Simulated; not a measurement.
# Photoemission of Si(111) with F on 25 % of the top atoms and H on the rest, part 2 of 3

Wanted: the XPS lines and the band structure of Si(111) with F on 25 % of the top atoms and H on the rest.

DFT, PBE, plane-wave PAW, default files, scalar-relativistic.

So far: Set-up; Bands by layer.

### 2. Bands by layer (continued)

A(k,E), top over k along the path and E. Zero: valence-band maximum.

Ten even steps from '_' (0.01 eV⁻¹) to '@' (2.44 eV⁻¹), each cell a mean:
```
++--::====++++====**==::::::--++**------::......____..====++
..::::--++**++++--::++==----++**==--..::----::::::::--==::..
______..::::==++**##**%%@@@@##--::::::....::::::::----..____
__....______..::--==----------==--::....______..__--==::..__
--::::::::::::::::--==--::--==----::::::--......::::....::--
______________________::--::......::::::--======--::....____
____________________________________..........::..__________
____________________________________________________________
______________________..::..________________________________
__________________..--++##**==::..__________________________
______________..--==++++--==++==--::::::..__________________
________....::========::..::--==--======--::::::::..________
........__::--::::--..________::::....::--======----::......
::::::::====--::--..____________--::............::--::::::::
..::::====::::--::______________..--::............::==--::..
++++++--::----......................----::::::::::::--==++++
::::............____________________....................::::
..............____..............____........______..........
::::::::--::--------::----------------------------::::::::::
....::::::::::......................::::::::................
::::::::::................................::..::::::::::::::
::::::..::......____..........______........::::::::::::::::
```
Columns: k along the path (Å⁻¹) from 0 to 2.58; rows upwards: E (eV) from -7.16 to 4.89.

A(k,E), middle over k along the path and E. Zero: valence-band maximum.

Ten even steps from '_' (0.01 eV⁻¹) to '@' (2.13 eV⁻¹), each cell a mean:
```
--::::**==========++::______..==**::::::::......____..------
....::--##%%%%##--..++--..::==**++**==--========--..--::::..
______::--==++++**%%##%%@@@@%%**------::::::::::==**::--____
..::::......::--++****######**++--::::::____......::##++::..
**++++++++++========**++====**==::::--====::....::--..::++**
......________________::==--....----....::==========--::::..
__________________________________..------::------..________
________________________________________....::..____________
______________________..--::..______________________________
__________________::==++======--::..________________________
____________..::----++##@@%%++--..::--::....________________
______..::::::==++******--==**####==--------------..________
------::__::++==------______::----========--------++==------
========****==------__________::--::--::--========----======
::::------::::--::______________..::..::------====++==--::::
....::::::::::::::::..........::::::....__________..--::....
------::....::::__________________..::......________..------
....______--::______________________..::________________....
______..--..__________________________::::__________________
____..--..______________________________..::..______________
====--......................................--==============
::::....::..__________......__________..::....::::......::::
```
Columns: k along the path (Å⁻¹) from 0 to 2.58; rows upwards: E (eV) from -7.16 to 4.89.

A(k,E), bottom over k along the path and E. Zero: valence-band maximum.

Values in eV⁻¹, 12 rows by 16 columns, each cell a mean:
```
0.94 0.91 1.42 1.44 1.24 1.35 0.62 0.86 1.89 1.17 1.00 0.73 0.51 0.34 1.01 1.01
0.17 0.40 0.52 0.97 1.39 1.54 2.15 1.95 0.96 0.60 0.43 0.47 0.62 0.83 0.72 0.15
0.76 0.57 0.53 0.52 0.57 0.86 0.89 0.93 0.79 0.66 0.68 0.55 0.43 0.75 0.51 0.77
0.03 0.04 0.03 0.03 0.03 0.05 0.18 0.10 0.07 0.26 0.47 0.68 0.81 0.38 0.10 0.04
0.01 0.01 0.02 0.02 0.03 0.10 0.42 0.27 0.07 0.04 0.04 0.05 0.05 0.02 0.01 0.01
0.01 0.02 0.04 0.13 0.48 1.12 1.41 1.37 0.80 0.40 0.24 0.11 0.06 0.03 0.02 0.01
0.15 0.26 0.32 0.72 0.96 0.91 0.38 0.57 0.97 0.87 0.87 0.88 0.87 0.56 0.26 0.14
0.54 0.57 1.00 0.76 0.74 0.14 0.04 0.05 0.41 0.60 0.40 0.48 0.52 0.80 0.68 0.56
1.37 1.31 0.94 0.75 0.31 0.27 0.28 0.28 0.26 0.56 0.76 0.68 0.75 0.84 1.21 1.36
0.26 0.18 0.17 0.21 0.15 0.14 0.17 0.16 0.14 0.18 0.23 0.21 0.16 0.14 0.17 0.26
0.06 0.21 0.37 0.42 0.38 0.36 0.32 0.33 0.35 0.40 0.40 0.26 0.06 0.05 0.05 0.05
0.46 0.41 0.43 0.29 0.28 0.29 0.29 0.29 0.29 0.28 0.36 0.50 0.53 0.54 0.50 0.47
```
Columns: k along the path (Å⁻¹) from 0 to 2.58; rows upwards: E (eV) from -7.16 to 4.89.

Peaks of A(k,E) at the labelled points: for each region the eleven nearest the zero at most, each over 6 % of that point's highest, less those above the energy where the solved bands run out; weight and spread sum the levels within three half widths or 0.3 eV, so near peaks share levels. Peaks of the spectral function, the first 40 of 131 rows:

| point | weight on | E (eV) | A (1/eV) | weight near the peak | rms spread of levels (eV) |
| --- | --- | --- | --- | --- | --- |
| K | total | -4.4 | 3.432 | 0.781 | 0.003 |
| K | total | -3.92 | 7.375 | 2.297 | 0.047 |
| K | total | -3.56 | 2.584 | 1.429 | 0.172 |
| K | total | -3.18 | 3.249 | 0.802 | 0.04 |
| K | total | -2.82 | 1.445 | 0.266 | 0.016 |
| K | total | -2.26 | 6.652 | 1.922 | 0.04 |
| K | total | -1.78 | 0.534 | 0.085 | 0.063 |
| K | total | 2.14 | 2.329 | 0.505 | 0 |
| K | total | 2.56 | 7.925 | 2.458 | 0.08 |
| K | total | 4.48 | 5.073 | 2.706 | 0.136 |
| K | total | 4.68 | 5.293 | 2.439 | 0.107 |
| K | top | -4.4 | 0.549 | 0.106 | 0.006 |
| K | top | -3.86 | 3.273 | 1.095 | 0.118 |
| K | top | -3.58 | 0.983 | 0.979 | 0.167 |
| K | top | -3.3 | 0.575 | 0.342 | 0.171 |
| K | top | -3.2 | 0.61 | 0.174 | 0.07 |
| K | top | -2.82 | 0.798 | 0.177 | 0.014 |
| K | top | -2.24 | 1.543 | 0.447 | 0.053 |
| K | top | -1.78 | 0.211 | 0.044 | 0.068 |
| K | top | 2.14 | 0.625 | 0.137 | 0 |
| K | top | 2.56 | 2.086 | 0.626 | 0.073 |
| K | top | 4.48 | 1.906 | 1.037 | 0.14 |
| K | middle | -4.4 | 2.033 | 0.499 | 0.001 |
| K | middle | -3.94 | 0.826 | 0.242 | 0.05 |
| K | middle | -3.56 | 0.328 | 0.15 | 0.184 |
| K | middle | -3.18 | 1.232 | 0.301 | 0.026 |
| K | middle | -2.82 | 0.39 | 0.06 | 0.021 |
| K | middle | -2.26 | 3.38 | 0.981 | 0.039 |
| K | middle | -1.78 | 0.239 | 0.034 | 0.047 |
| K | middle | 2.14 | 1.254 | 0.284 | 0 |
| K | middle | 2.56 | 3.118 | 0.989 | 0.082 |
| K | middle | 4.48 | 1.122 | 0.565 | 0.131 |
| K | middle | 4.66 | 1.093 | 0.518 | 0.107 |
| K | bottom | -6.6 | 2.033 | 0.519 | 0.011 |
| K | bottom | -4.4 | 0.849 | 0.176 | 0.001 |
| K | bottom | -3.94 | 4.351 | 1.123 | 0.021 |
| K | bottom | -3.56 | 1.28 | 0.301 | 0.105 |
| K | bottom | -3.18 | 1.409 | 0.33 | 0.019 |
| K | bottom | -2.28 | 1.877 | 0.493 | 0.025 |
| K | bottom | 2.14 | 0.447 | 0.084 | 0 |

The DOS has structure finer than the step of the table below, so its rows give means over 2 eV, whole bins alone (the curve runs from -26.5 to 4.62 eV). Peaks (eV: height): total -6.6: 26.4, -2.3: 25.6, 3.5: 27.0, 4.3: 43.6; Si 3p -2.9: 21.8, -2.3: 23.2, -1.7: 22.1, 4.3: 22.6; Si 3s -10.6: 8.17, -9.5: 8.39, -9.0: 12.4, -6.6: 10.7; H 1s -6.6: 1.86, -4.0: 3.65, -3.6: 3.27, -2.8: 2.03; F 2p -6.9: 1.51, -5.4: 9.23.

Table of DOS by E, zero at the valence-band maximum; means over each step; values in states/eV/cell:

| E (eV) | total | Si 3p | Si 3s | H 1s | F 2p | F 2s |
| --- | --- | --- | --- | --- | --- | --- |
| -24 | 1.000 | 0.0736 | 0.0399 | 1.3e-5 | 0.0123 | 0.871 |
| -22 | 0 | 0 | 0 | 0 | 0 | 0 |
| -20 | 0 | 0 | 0 | 0 | 0 | 0 |
| -18 | 0 | 0 | 0 | 0 | 0 | 0 |
| -16 | 0 | 0 | 0 | 0 | 0 | 0 |
| -14 | 0 | 0 | 0 | 0 | 0 | 0 |
| -12 | 0.794 | 0.107 | 0.664 | 0.0162 | 0.00170 | 6.0e-4 |
| -10 | 7.40 | 1.85 | 5.14 | 0.261 | 0.0805 | 0.0162 |
| -8 | 5.92 | 1.71 | 3.36 | 0.420 | 0.352 | 0.0286 |
| -6 | 10.4 | 4.23 | 3.23 | 0.833 | 1.99 | 0.00997 |
| -4 | 10.7 | 7.98 | 1.00 | 1.37 | 0.210 | 3.6e-4 |
| -2 | 16.7 | 15.0 | 0.608 | 0.720 | 0.142 | 0.00173 |
| 0 | 2.16 | 2.07 | 0.0195 | 0.00415 | 0.0125 | 7.3e-5 |
| 2 | 11.1 | 6.20 | 2.69 | 0.355 | 0.0421 | 0.0189 |

Sums over each group's atoms; a table of it gives point samples, which can step over narrow peaks. Table of DOS of the group by E, zero at the valence-band maximum; 7 of 14 lines; values in states/eV:

| E (eV) | other layers: Si 3p | layer 2: Si 3p | middle: Si 3p | layer 3: Si 3p | layer 1: Si 3p | other layers: Si 3s | adsorbate: F 2p |
| --- | --- | --- | --- | --- | --- | --- | --- |
| -14 | 0 | 0 | 0 | 0 | 0 | 0 | 0 |
| -12 | 8.5e-5 | 3.5e-5 | 0 | 4.8e-6 | 6.1e-5 | 9.4e-4 | 0 |
| -10 | 0.550 | 0.303 | 0.210 | 0.207 | 0.253 | 1.92 | 0.0700 |
| -8 | 0.421 | 0.318 | 0.0337 | 0.0414 | 0.0141 | 0.935 | 0.293 |
| -6 | 1.69 | 0.532 | 1.24 | 1.10 | 0.797 | 1.55 | 1.18 |
| -4 | 9.12 | 1.90 | 1.09 | 0.941 | 2.01 | 0.254 | 0.271 |
| -2 | 4.08 | 2.17 | 2.18 | 2.21 | 1.59 | 0.162 | 0.0792 |
| 0 | 0.394 | 0.178 | 0.280 | 0.267 | 0.276 | 6.4e-5 | 0.00596 |
| 2 | 2.70 | 1.40 | 1.50 | 1.43 | 1.48 | 1.17 | 0.0710 |
| 4 | 2.50 | 1.25 | 1.24 | 1.13 | 1.25 | 0.813 | 0.0270 |

Simulated valence spectra by photon energy, shown to 13 eV, since a deeper line would dwarf them at some energies; the 100 % can be that line's tail at the edge; this run's widths, added to any smearing of the DOS itself: Gaussian 0.3 eV, Lorentzian 0.1 eV. The intensity by binding energy, zero at the valence-band maximum; values in % of the maximum within 13 eV:

| binding energy (eV) | 21.2 eV | 100 eV | 1486.7 eV | 5414.7 eV |
| --- | --- | --- | --- | --- |
| -1 | 0.155 | 0.130 | 0.302 | 0.167 |
| 0 | 1.08 | 1.27 | 2.93 | 1.03 |
| 1 | 8.89 | 7.78 | 17.8 | 6.51 |
| 2 | 13.3 | 12.9 | 34.6 | 16.2 |
| 3 | 21.7 | 15.3 | 35.6 | 17.1 |
| 4 | 27.9 | 12.6 | 32.2 | 18.8 |
| 5 | 26.0 | 22.4 | 23.3 | 17.1 |
| 6 | 29.6 | 26.9 | 50.9 | 44.8 |
| 7 | 20.9 | 19.4 | 39.2 | 34.4 |
| 8 | 10.6 | 8.82 | 32.9 | 31.8 |
| 9 | 15.1 | 14.1 | 97.9 | 98.0 |
| 10 | 6.50 | 6.24 | 54.9 | 55.6 |
| 11 | 1.59 | 2.03 | 23.4 | 24.3 |
| 12 | - | 0.187 | 1.61 | 1.65 |

Maxima picked by a test of local sharpness, so broad peaks and shoulders can be missing; peaks within 0.45 eV of a curve's cut are left out. Valence peaks, by row, the first 40 of 52 rows:

| photon energy (eV) | binding energy (eV) | height (% of the maximum within 13 eV) | main shell | its share (%) |
| --- | --- | --- | --- | --- |
| 21.2 | 10.56 | 5.635 | Si 3s | 42.62 |
| 21.2 | 9.705 | 9.613 | Si 3s | 34.43 |
| 21.2 | 9.005 | 15.48 | H 1s | 33.15 |
| 21.2 | 8.255 | 16.92 | F 2p | 43.57 |
| 21.2 | 7.455 | 17.31 | F 2p | 58.83 |
| 21.2 | 6.655 | 28.37 | F 2p | 43.43 |
| 21.2 | 5.405 | 100 | F 2p | 88.85 |
| 21.2 | 4.605 | 16.81 | F 2p | 47.17 |
| 21.2 | 3.705 | 36.21 | H 1s | 74.18 |
| 21.2 | 2.855 | 25.87 | H 1s | 51.4 |
| 21.2 | 1.655 | 18.36 | Si 3p | 48.7 |
| 100 | 24.61 | 45.97 | F 2s | 96.19 |
| 100 | 10.56 | 5.726 | Si 3s | 66.04 |
| 100 | 9.655 | 9.48 | Si 3s | 55.78 |
| 100 | 9.005 | 14.42 | Si 3s | 43.59 |
| 100 | 8.305 | 14.25 | F 2p | 54.85 |
| 100 | 7.505 | 15.98 | F 2p | 71.51 |
| 100 | 6.805 | 24.41 | F 2p | 69.48 |
| 100 | 5.405 | 100 | F 2p | 95.23 |
| 100 | 4.655 | 12.66 | F 2p | 69.61 |
| 100 | 3.855 | 13.97 | Si 3p | 59.48 |
| 100 | 2.905 | 16.41 | Si 3p | 66.13 |
| 100 | 2.255 | 14.6 | Si 3p | 75.97 |
| 100 | 1.705 | 16.24 | Si 3p | 73.87 |
| 1487 | 24.61 | 180.2 | F 2s | 97.99 |
| 1487 | 11.26 | 30.87 | Si 3s | 96.44 |
| 1487 | 10.56 | 61.48 | Si 3s | 94.27 |
| 1487 | 9.605 | 88.67 | Si 3s | 92.76 |
| 1487 | 9.005 | 100 | Si 3s | 90.9 |
| 1487 | 8.305 | 68.19 | Si 3s | 87.88 |
| 1487 | 7.455 | 46.56 | Si 3s | 82.3 |
| 1487 | 6.605 | 87.87 | Si 3s | 80.86 |
| 1487 | 5.955 | 51.61 | Si 3s | 73.42 |
| 1487 | 5.455 | 50.42 | Si 3s | 47.29 |
| 1487 | 3.555 | 39.32 | Si 3p | 52.6 |
| 1487 | 2.855 | 39.34 | Si 3p | 73.77 |
| 1487 | 2.255 | 40.59 | Si 3p | 74.46 |
| 1487 | 1.705 | 40.79 | Si 3p | 77.58 |
| 5415 | 24.61 | 110.7 | F 2s | 97.57 |
| 5415 | 11.26 | 32.46 | Si 3s | 98.83 |

From the valence-band maximum. The planar mean, electrostatic potential by z:

z (Å), planar mean, electrostatic potential (eV) and a bar from the least value:
```
        0        4.9 #############################
        1        4.7 #############################
        2        4.7 #############################
        3        4.7 #############################
        4        4.7 #############################
        5        4.7 #############################
        6        4.5 #############################
        7        2.1 ########################
        8       -4.0 #############
        9      -11.0 
       10        0.0 ####################
       11       -1.9 #################
       12      -11.2 
       13       -2.1 #################
       14        0.1 #####################
       15      -11.1 
       16       -4.1 #############
       17        1.7 ########################
       18        5.0 ##############################
       19        5.2 ##############################
       20        5.2 ##############################
       21        5.2 ##############################
       22        5.2 ##############################
       23        5.2 ##############################
```

The intensity has structure finer than the step of the table below, so its rows give means over 1 eV, whole bins alone (the curve runs from -26.5 to 1.42 eV). Peaks (eV: height): F K -5.4: 99.1; F K, E along x -5.4: 142; F K, E along y -5.4: 142; F K, E along z -7.0: 49.3; Si K-beta -2.1: 100.0.

Shapes are the site's partial DOS without matrix elements, which overweights lines from ligand s bands. Intensity against emission energy less the core level's binding energy, zero at the valence-band maximum; means over each step; 7 of 9 lines; values in % of the unpolarised maximum:

| emission energy less the core level's binding energy (eV) | F K | F K, E along x | F K, E along y | F K, E along z | Si K-beta | Si K-beta, E along x | Si K-beta, E along y |
| --- | --- | --- | --- | --- | --- | --- | --- |
| -25 | 0.409 | 0.0137 | 0.0137 | 1.20 | 0.604 | 0.119 | 0.119 |
| -24 | 0.254 | 0.0152 | 0.0152 | 0.732 | 0.452 | 0.117 | 0.117 |
| -23 | 0.0285 | 0.0170 | 0.0170 | 0.0517 | 0.139 | 0.106 | 0.106 |
| -22 | 0.0237 | 0.0191 | 0.0191 | 0.0329 | 0.127 | 0.117 | 0.117 |
| -21 | 0.0247 | 0.0216 | 0.0216 | 0.0310 | 0.136 | 0.132 | 0.132 |
| -20 | 0.0274 | 0.0246 | 0.0246 | 0.0331 | 0.152 | 0.150 | 0.150 |
| -19 | 0.0314 | 0.0284 | 0.0284 | 0.0375 | 0.174 | 0.173 | 0.173 |
| -18 | 0.0367 | 0.0330 | 0.0330 | 0.0440 | 0.202 | 0.203 | 0.203 |
| -17 | 0.0437 | 0.0390 | 0.0390 | 0.0533 | 0.239 | 0.242 | 0.242 |
| -16 | 0.0533 | 0.0467 | 0.0467 | 0.0665 | 0.291 | 0.295 | 0.295 |
| -15 | 0.0667 | 0.0570 | 0.0570 | 0.0861 | 0.364 | 0.371 | 0.371 |
| -14 | 0.0866 | 0.0712 | 0.0712 | 0.117 | 0.481 | 0.492 | 0.492 |
| -13 | 0.119 | 0.0916 | 0.0916 | 0.174 | 0.703 | 0.723 | 0.723 |
| -12 | 0.201 | 0.123 | 0.123 | 0.357 | 1.53 | 1.57 | 1.57 |
| -11 | 0.667 | 0.185 | 0.185 | 1.63 | 5.73 | 6.04 | 6.04 |
| -10 | 2.17 | 0.339 | 0.339 | 5.85 | 12.7 | 13.6 | 13.6 |
| -9 | 5.74 | 0.636 | 0.636 | 15.9 | 16.5 | 18.6 | 18.6 |
| -8 | 10.6 | 1.10 | 1.10 | 29.6 | 13.5 | 15.1 | 15.1 |
| -7 | 18.3 | 6.43 | 6.43 | 41.9 | 24.0 | 22.6 | 22.6 |
| -6 | 45.3 | 55.7 | 55.7 | 24.5 | 29.5 | 27.8 | 27.8 |
| -5 | 51.6 | 70.5 | 70.5 | 13.8 | 26.3 | 23.9 | 23.9 |
| -4 | 7.08 | 7.84 | 7.84 | 5.55 | 60.3 | 54.6 | 54.6 |
| -3 | 5.40 | 7.09 | 7.09 | 2.01 | 88.4 | 86.1 | 86.1 |
| -2 | 4.07 | 5.35 | 5.35 | 1.51 | 97.9 | 101 | 101 |
| -1 | 2.14 | 2.81 | 2.81 | 0.791 | 58.8 | 64.1 | 64.1 |
| 0 | 0.483 | 0.651 | 0.651 | 0.146 | 17.0 | 22.0 | 22.0 |

Sums over each group's atoms; left-over states aren't shared out by site. Site centres, by row:

| group | element | shell | occupied states | centre of occupied part (eV) | centre up to the window's top (eV) |
| --- | --- | --- | --- | --- | --- |
| adsorbate | F | 2s | 1.858 | -23.58 | -22.69 |
| adsorbate | F | 2p | 5.605 | -5.815 | -5.579 |
| adsorbate | H | 1s | 3.086 | -4.765 | -2.629 |
| layer 1 | Si | 3s | 4.569 | -8.234 | -5.207 |
| layer 1 | Si | 3p | 10.31 | -4.071 | -1.381 |
| layer 2 | Si | 3s | 4.738 | -7.855 | -4.934 |
| layer 2 | Si | 3p | 11.3 | -3.585 | -1.276 |
| layer 3 | Si | 3s | 4.736 | -7.876 | -4.894 |
| layer 3 | Si | 3p | 11.13 | -3.692 | -1.25 |
| middle | Si | 3s | 4.731 | -7.881 | -4.866 |
| middle | Si | 3p | 11.13 | -3.691 | -1.25 |
| other layers | Si | 3s | 9.303 | -8.017 | -5.019 |
| other layers | Si | 3p | 22.05 | -3.656 | -1.226 |
| other layers | H | 1s | 4.166 | -5.103 | -2.964 |

Run time: 2.3 min on 4 threads of Intel Xeon at 2.80GHz (Skylake/Cascade Lake), shared host (SCF, states at listed k-points, fields at the nuclei and DOS, PBE, Si24H7F, 32 atoms, k-mesh 3×3×1, cutoff 420 eV).

(Part 2 of 3 ends here.)

[Logs are printed without paths, hosts, clocks, repeated set-up lines and the standing remarks that a program may print on its own settings, such as how far it seeks lower states.]

[Hosts, paths, dates, database ids (printed as entryN), source tags and the programs' standing remarks are cut or masked in the printed files.]

[Maps of the electrostatic potential energy from the program leave out the sawtooth potential of an applied field or a dipole correction, so their vacuum need not be flat; work functions include it.]
